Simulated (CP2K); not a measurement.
**NEXAFS of dimethyl carbonate from linear-response TDDFT**

Where do the core excitations of dimethyl carbonate lie (O K edge), and which settings decide that?

Method: linear-response TDDFT with core-valence separation, all-electron GAPW, in CP2K 2026.2.

### 1. The starting structure

Bond lengths: C1–O2 1.426 Å, O2–C3 1.356 Å, C3–O4 1.222 Å, C3–O5 1.356 Å, O5–C6 1.426 Å, C1–H7 1.095 Å, C1–H8 1.094 Å, C1–H9 1.095 Å, C6–H10 1.094 Å, C6–H11 1.095 Å, C6–H12 1.095 Å. Angles: C1–O2–C3 113.8°, O2–C1–H7 110.6°, O2–C1–H8 108.1°, O2–C1–H9 110.6°, H7–C1–H8 108.4°, H7–C1–H9 110.8°, H8–C1–H9 108.4°, O2–C3–O4 125.9°, O2–C3–O5 108.2°, O4–C3–O5 125.9°, C3–O5–C6 113.8°, O5–C6–H10 108.1°, O5–C6–H11 110.6°, O5–C6–H12 110.6°.

### 2. Relaxing the start structure

The start structure is a rough guess, built from the bonding pattern.

File run.inp:

```
&GLOBAL
  PROJECT mol
  RUN_TYPE GEO_OPT
  PRINT_LEVEL LOW
  PREFERRED_DIAG_LIBRARY SCALAPACK
&END GLOBAL
&MOTION
  &GEO_OPT
    OPTIMIZER BFGS
    MAX_ITER 60
    MAX_FORCE 6.0E-4
    MAX_DR 6.0E-3
    RMS_DR 3.0E-3
  &END GEO_OPT
&END MOTION
&FORCE_EVAL
  &DFT
    BASIS_SET_FILE_NAME BASIS_MOLOPT_UZH
    POTENTIAL_FILE_NAME POTENTIAL_UZH
    CHARGE 0
    &MGRID
      CUTOFF 320
      REL_CUTOFF 40
    &END MGRID
    &SCF
      EPS_SCF 1.0E-6
      MAX_SCF 60
    &END SCF
    &XC
      &XC_FUNCTIONAL PBE
      &END XC_FUNCTIONAL
    &END XC
  &END DFT
  &SUBSYS
    &CELL
      ABC 14 14 14
      PERIODIC XYZ
    &END CELL
    &TOPOLOGY
      &CENTER_COORDINATES
      &END CENTER_COORDINATES
    &END TOPOLOGY
    &COORD
      C     2.329100    0.052100    0.092700
      O     1.121600   -0.609400    0.462900
      C     0.000100   -0.002000    0.001300
      O    -0.037400    1.016700   -0.672300
      O    -1.072700   -0.720700    0.416600
      C    -2.324300   -0.183900   -0.005500
      H     2.355000    1.065300    0.506100
      H     3.167300   -0.512400    0.510600
      H     2.437000    0.074700   -0.996400
      H    -3.117900   -0.831200    0.377900
      H    -2.387900   -0.169900   -1.098200
      H    -2.469900    0.820600    0.404300
    &END COORD
    &KIND C
      BASIS_SET TZV2P-MOLOPT-PBE-GTH-q4
      POTENTIAL GTH-PBE-q4
    &END KIND
    &KIND O
      BASIS_SET TZV2P-MOLOPT-PBE-GTH-q6
      POTENTIAL GTH-PBE-q6
    &END KIND
    &KIND H
      BASIS_SET TZV2P-MOLOPT-PBE-GTH-q1
      POTENTIAL GTH-PBE-q1
    &END KIND
  &END SUBSYS
&END FORCE_EVAL
```

On the command line:

```sh
$ OMP_NUM_THREADS=4 cp2k.psmp -i run.inp -o run.out
```

Numbers of over 12 decimals in the logs are rounded to 6 here.

Log:

```text
 [... set-up and first SCF ...]
    15 DIIS/Diag.  0.10E-05    0.9     0.00000072       -68.7083590760 -1.02E-11
  *** SCF run converged in    15 steps ***
  Electronic density on regular grids:        -36.0000000317       -0.0000000317
  Core density on regular grids:               35.9999999982       -0.0000000018
  Total charge density on r-space grids:       -0.0000000334
  Total charge density g-space grids:          -0.0000000334
  Overlap energy of the core charge distribution:               2.07201e-06
[...]
Total charge density on r-space grids:        0.0000000453
  Total charge density g-space grids:           0.0000000453
  Overlap energy of the core charge distribution:               2.03517e-06
  Self energy of the core charge distribution:               -173.057971
  Core Hamiltonian energy:                                     51.097397
  Hartree energy:                                              71.131709
  Exchange-correlation energy:                                -17.881722
  Total energy:                                               -68.710585
 ENERGY| Total FORCE_EVAL ( QS ) energy [hartree]            -68.710585
```

Wall time 2.8 min (4 threads of Arm Neoverse V1, shared host); peak memory 1.5 GiB.

The optimisation converged. Bond lengths (Å): C1–O2 1.448, O2–C3 1.350, C3–O4 1.218, C3–O5 1.357, O5–C6 1.449, C–H 1.094 to 1.097.

### 3. O K edge, PBEh(45%), aug-cc-pVDZ

One atom of each bonding pattern is excited: O2 (bonded to 2 C), counted 2 times and O4 (bonded to C).

File run.inp:

```
&GLOBAL
  PROJECT mol
  RUN_TYPE ENERGY
  PRINT_LEVEL LOW
  PREFERRED_DIAG_LIBRARY SCALAPACK
&END GLOBAL
&FORCE_EVAL
  &DFT
    BASIS_SET_FILE_NAME EMSL_BASIS_SETS
    POTENTIAL_FILE_NAME POTENTIAL
    AUTO_BASIS RI_XAS MEDIUM
    CHARGE 0
    &MGRID
      CUTOFF 300
      REL_CUTOFF 50
      NGRIDS 5
    &END MGRID
    &QS
      METHOD GAPW
    &END QS
    &POISSON
      PERIODIC NONE
      PSOLVER WAVELET
    &END POISSON
    &SCF
      SCF_GUESS ATOMIC
      EPS_SCF 1.0E-07
      MAX_SCF 60
    &END SCF
    &XC
      &XC_FUNCTIONAL
        &HYB_GGA_XC_PBEH
          _BETA 0.45
        &END HYB_GGA_XC_PBEH
      &END XC_FUNCTIONAL
      &HF
        FRACTION 0.45
        &MEMORY
          MAX_MEMORY 6000
        &END MEMORY
      &END HF
    &END XC
    &XAS_TDP
      &DONOR_STATES
        DEFINE_EXCITED BY_INDEX
        ATOM_LIST 2 4
        STATE_TYPES 1s 1s
        N_SEARCH 6
        LOCALIZE
      &END DONOR_STATES
      TAMM_DANCOFF T
      N_EXCITED 30
      GRID O 150 200
      &KERNEL
        RI_REGION 3
        &XC_FUNCTIONAL
          &HYB_GGA_XC_PBEH
            _BETA 0.45
          &END HYB_GGA_XC_PBEH
        &END XC_FUNCTIONAL
        &EXACT_EXCHANGE
          FRACTION 0.45
        &END EXACT_EXCHANGE
      &END KERNEL
    &END XAS_TDP
    &LOCALIZE
    &END LOCALIZE
  &END DFT
  &SUBSYS
    &CELL
      ABC 15 15 15
      PERIODIC NONE
    &END CELL
    &TOPOLOGY
      &CENTER_COORDINATES
      &END CENTER_COORDINATES
    &END TOPOLOGY
    &COORD
      C     2.343505    0.078881    0.101463
      O     1.116453   -0.584598    0.491530
      C    -0.000189    0.000082    0.008172
      O    -0.031425    1.017094   -0.661367
      O    -1.064633   -0.744178    0.400465
      C    -2.339494   -0.203049   -0.023970
      H     2.366630    1.104290    0.490181
      H     3.143359   -0.522968    0.541838
      H     2.431752    0.103639   -0.991776
      H    -3.088344   -0.888961    0.382340
      H    -2.397900   -0.167663   -1.118771
      H    -2.479714    0.807432    0.379895
    &END COORD
    &KIND C
      BASIS_SET aug-cc-pVDZ
      POTENTIAL ALL
    &END KIND
    &KIND O
      BASIS_SET aug-cc-pVDZ
      POTENTIAL ALL
    &END KIND
    &KIND H
      BASIS_SET aug-cc-pVDZ
      POTENTIAL ALL
    &END KIND
  &END SUBSYS
&END FORCE_EVAL
```

Log:

```text
[banner, memory and clock lines left out]
 [... set-up lines ...]
 [... banner ...]
 TOTAL NUMBERS AND MAXIMUM NUMBERS
  Total number of            - Atomic kinds:                                   3
                             - Atoms:                                         12
                             - Shell sets:                                    78
                             - Shells:                                        84
                             - Primitive Cartesian functions:                144
                             - Cartesian basis functions:                    204
                             - Spherical basis functions:                    192
  Maximum angular momentum of the orbital basis functions:                     2
 SCF PARAMETERS         Density guess:                                    ATOMIC
                        max_scf:                                              60
                        max_scf_history:                                       0
                        max_diis:                                              4
                        eps_scf:                                        1.00E-07
                        eps_scf_history:                                0.00E+00
                        eps_diis:                                       1.00E-01
                        eps_eigval:                                     1.00E-05
                        level_shift [a.u.]:                             0.000000
                        Mixing method:                           DIRECT_P_MIXING
                        No outer SCF
 Extrapolation method: initial_guess
 Number of electrons:                                                         48
 Number of occupied orbitals:                                                 24
 Number of molecular orbitals:                                                24
 Number of orbital functions:                                                192
 Number of independent orbital functions:                                    192
 SCF WAVEFUNCTION OPTIMIZATION
  Step     Update method      Time    Convergence         Total energy    Change
     1 P_Mix/Diag. 0.40E+00    9.6     0.52854804      -344.6046984705 -3.45E+02
     2 P_Mix/Diag. 0.40E+00    2.5     0.31532057      -343.8793568547  7.25E-01
     3 P_Mix/Diag. 0.40E+00    2.5     0.18992971      -343.5686321727  3.11E-01
     4 P_Mix/Diag. 0.40E+00    2.5     0.11459502      -343.4295688962  1.39E-01
     5 P_Mix/Diag. 0.40E+00    2.4     0.06924192      -343.3637139769  6.59E-02
     6 DIIS/Diag.  0.44E-02    2.5     0.05032278      -343.3307267923  3.30E-02
     7 DIIS/Diag.  0.11E-02    2.4     0.00002156      -343.2909727676  3.98E-02
     8 DIIS/Diag.  0.11E-02    2.5     0.00074273      -343.2909729574 -1.90E-07
     9 DIIS/Diag.  0.47E-03    2.4     0.00035962      -343.2909768273 -3.87E-06
    10 DIIS/Diag.  0.19E-03    2.4     0.00009674      -343.2909775969 -7.70E-07
    11 DIIS/Diag.  0.66E-04    2.4     0.00003332      -343.2909776185 -2.16E-08
    12 DIIS/Diag.  0.32E-04    2.4     0.00000807      -343.2909776206 -2.08E-09
    13 DIIS/Diag.  0.74E-05    2.4     0.00000329      -343.2909776212 -5.50E-10
    14 DIIS/Diag.  0.22E-05    2.4     0.00000139      -343.2909776212 -3.77E-11
    15 DIIS/Diag.  0.19E-05    2.4     0.00000075      -343.2909776212 -4.83E-12
    16 DIIS/Diag.  0.11E-05    2.4     0.00000058      -343.2909776212 -1.99E-12
    17 DIIS/Diag.  0.54E-06    2.4     0.00000020      -343.2909776212 -9.09E-13
    18 DIIS/Diag.  0.15E-06    2.5     0.00000005      -343.2909776212 -3.98E-13
  *** SCF run converged in    18 steps ***
  Electronic density on regular grids:        -36.8380794394       11.1619205606
  Core density on regular grids:               48.0000000000       -0.0000000000
  Hard and soft densities (Lebedev):         -218.3503393305     -207.1884181384
  Total Rho_soft + Rho1_hard - Rho1_soft      -48.0000006314
  Total charge density (r-space):              -0.0000006314
  Total Rho_soft + Rho0_soft (g-space):        -0.0000007263
  Overlap energy of the core charge distribution:               6.16152e-06
  Self energy of the core charge distribution:               -314.531444
  Core Hamiltonian energy:                                    -38.556237
  Hartree energy:                                             102.312278
  Exchange-correlation energy:                                -10.862602
  Hartree-Fock Exchange energy:                               -19.044706
  GAPW| Exc from hard and soft atomic rho1:                   -13.980967
  GAPW| local Eh = 1 center integrals:                        -48.627306
  Total energy:                                              -343.290978
  !===========================================================================!
  !                              XAS TDP                                      !
  !    Starting TDDFPT driven X-rays absorption spectroscopy calculations     !
  !===========================================================================!
  # Create and initialize the XAS_TDP environment
 LOCALIZE| The spread relative to a set of orbitals is computed
 LOCALIZE| Orbitals to be localized: Those with index between          1 and        6
 LOCALIZE| Spread defined by the Berry phase operator
 LOCALIZE| Optimal unitary transformation generated by Jacobi algorithm
  XAS_TDP| Reference calculation: Restricted Closed-Shell Kohn-Sham
  XAS_TDP| Tamm-Dancoff Approximation (TDA): On
  XAS_TDP| Transition Dipole Representation: VELOCITY
  XAS_TDP| EPS_PGF_XAS: 1.0E-05 (= EPS_PGF_ORB)
  XAS_TDP| EPS_FILTER: 1.0E-10
  XAS_TDP| Radial Grid(s) Info: Kind,  na,  nr
                                   O, 150, 200
  XAS_TDP| RI Region's Radius:  3.00 Ang
  XAS_TDP| XC Kernel Functional(s) used for the kernel:
 [... set-up lines ...]
  XAS_TDP| Exact Exchange Kernel: Yes
  EXACT_EXCHANGE| Scale: 0.450
  EXACT_EXCHANGE| Potential : Coulomb
  EXACT_EXCHANGE| EPS_SCREENING: 1.0E-08
  XAS_TDP| Overlap matrix occupation:  1.00
  # Localizing core orbitals for better identification
    Spread Functional     sum_in -w_i ln(|z_in|^2)    sum_in w_i(1-|z_in|^2)
                          sum_in w_i(1-|z_in|^2)/n
    Initial Spread (Berry) :                 0.4770641225        0.4767192447
                                             0.0794532075
    Localization by iterative Jacobi rotation
    Localization  for spin   1 converged in      2 iterations
    Spread Functional     sum_in -w_i ln(|z_in|^2)    sum_in w_i(1-|z_in|^2)
                          sum_in w_i(1-|z_in|^2)/n
    Total Spread (Berry) :                   0.4556564166        0.4553484265
                                             0.0758914044
  # Diagonalize localized MOs wrt the KS matrix in the subspace of each excited
    atom for better donor state identification.
  # Assign the relevant subset of the    6  lowest energy MOs to excited atoms
                    Associated    Associated        Distance to   MO spread (Ang^2)
  Spin  MO index    atom index     atom kind    MO center (Ang)   -w_i ln(|z_ij|^2)
     1         2             2             O          1.164E-04           1.498E-02
     1         3             4             O          1.364E-04           1.498E-02
  # Integrating the xc kernel on the atomic grids ...
      Excited atom, natoms in RI_REGION:
                 2                    8
                 4                   10
  # Computing the RI 3-center Coulomb integrals ...
  # Computing the RI 3-center Exchange integrals for batch    1(/   1) of 2 atoms of kind: O
  # Start of calculations for donor state of type 1s for atom   2 of kind O
    The following localized MO(s) have been associated with the donor state(s)
    based on the overlap with the components of a minimal STO basis:
                                             Spin   MO index     overlap(sum)
                                                1          2          0.99641
    The next best overlap for spin 1 is 0.00000 for MO with index    1
    Mulliken population analysis retricted to the associated MO(s) yields:
                                                  Spin  MO index     charge
                                                     1         2      0.997
    Calculations done:
    First singlet XAS excitation energy (eV):                531.736202
  # Start of calculations for donor state of type 1s for atom   4 of kind O
    The following localized MO(s) have been associated with the donor state(s)
    based on the overlap with the components of a minimal STO basis:
                                             Spin   MO index     overlap(sum)
                                                1          3          0.99683
    The next best overlap for spin 1 is 0.00000 for MO with index    1
    Mulliken population analysis retricted to the associated MO(s) yields:
                                                  Spin  MO index     charge
                                                     1         3      0.997
    Calculations done:
    First singlet XAS excitation energy (eV):                528.402297
  !===========================================================================!
  !     End of TDDFPT driven X-rays absorption spectroscopy calculations      !
  !===========================================================================!
 ENERGY| Total FORCE_EVAL ( QS ) energy [hartree]           -343.290978
```

It took 59 s on 4 threads; peak memory 2.5 GiB; 2.9 min of CPU time.

192 basis functions. The leading line of an atom is its first one with 35 % of the strongest within 2.5 eV of its lowest line over the strength cut. The first lines with a strength over 0.0015, states within 0.01 eV together:

| atom | energy (eV) | states | strength, one atom |
| --- | --- | --- | --- |
| O2 (bonded to 2 C), 2 alike | 531.74 | 1 | 0.0170 |
|  | 532.37 | 1 | 0.0208 |
|  | 532.82 | 1 | 0.0068 |
|  | 533.74 | 1 | 0.0037 |
|  | 533.98 | 1 | 0.0040 |
|  | 534.37 | 1 | 0.0104 |
|  | 534.70 | 1 | 0.0077 |
| O4 (bonded to C) | 528.40 | 1 | 0.0380 |
|  | 533.41 | 1 | 0.0036 |
|  | 534.10 | 2 | 0.0051 |
|  | 534.23 | 1 | 0.0016 |
|  | 534.78 | 1 | 0.0058 |
|  | 535.58 | 1 | 0.0043 |
|  | 535.73 | 1 | 0.0019 |

On this uncorrected scale the thresholds (GW2X ionisation energy less its shift, from the run below) lie at O2 534.6 and O4 532.9 eV; lines above them are discretised continuum.

Broadened with Gaussians of full width 0.5 eV, alike atoms added (oscillator strength per eV; rows of zeros left out):

| E (eV) | sum | O2 | O4 |
| --- | --- | --- | --- |
| 527.75 | 0.001 | 0.000 | 0.001 |
| 528.00 | 0.012 | 0.000 | 0.012 |
| 528.25 | 0.055 | 0.000 | 0.055 |
| 528.50 | 0.064 | 0.000 | 0.064 |
| 528.75 | 0.019 | 0.000 | 0.019 |
| 529.00 | 0.001 | 0.000 | 0.001 |
| 531.00 | 0.001 | 0.000 | 0.001 |
| 531.25 | 0.005 | 0.005 | 0.001 |
| 531.50 | 0.035 | 0.035 | 0.000 |
| 531.75 | 0.066 | 0.065 | 0.001 |
| 532.00 | 0.052 | 0.047 | 0.004 |
| 532.25 | 0.076 | 0.072 | 0.004 |
| 532.50 | 0.074 | 0.072 | 0.002 |
| 532.75 | 0.040 | 0.039 | 0.001 |
| 533.00 | 0.020 | 0.018 | 0.001 |
| 533.25 | 0.010 | 0.004 | 0.005 |
| 533.50 | 0.016 | 0.009 | 0.008 |
| 533.75 | 0.029 | 0.023 | 0.006 |
| 534.00 | 0.041 | 0.031 | 0.011 |
| 534.25 | 0.055 | 0.044 | 0.011 |
| 534.50 | 0.060 | 0.052 | 0.008 |
| 534.75 | 0.055 | 0.041 | 0.013 |
| 535.00 | 0.052 | 0.042 | 0.010 |
| 535.25 | 0.075 | 0.069 | 0.007 |
| 535.50 | 0.069 | 0.057 | 0.012 |
| 535.75 | 0.034 | 0.023 | 0.011 |
| 536.00 | 0.033 | 0.021 | 0.012 |
| 536.25 | 0.052 | 0.021 | 0.032 |
| 536.50 | 0.047 | 0.017 | 0.030 |
| 536.75 | 0.036 | 0.022 | 0.014 |
| 537.00 | 0.031 | 0.023 | 0.008 |
| 537.25 | 0.023 | 0.015 | 0.008 |
| 537.50 | 0.011 | 0.007 | 0.004 |
| 537.75 | 0.012 | 0.011 | 0.001 |

(Part 1 of 2 ends here.)

[Banner, clock and machine lines of the logs are left out without a mark of their own.]

[Logs are printed without paths, hosts, clocks, repeated set-up lines and the standing remarks that a program may print on its own settings, such as how far it seeks lower states.]

[Hosts, paths, dates, database ids (printed as entryN), source tags and the programs' standing remarks are cut or masked in the printed files.]
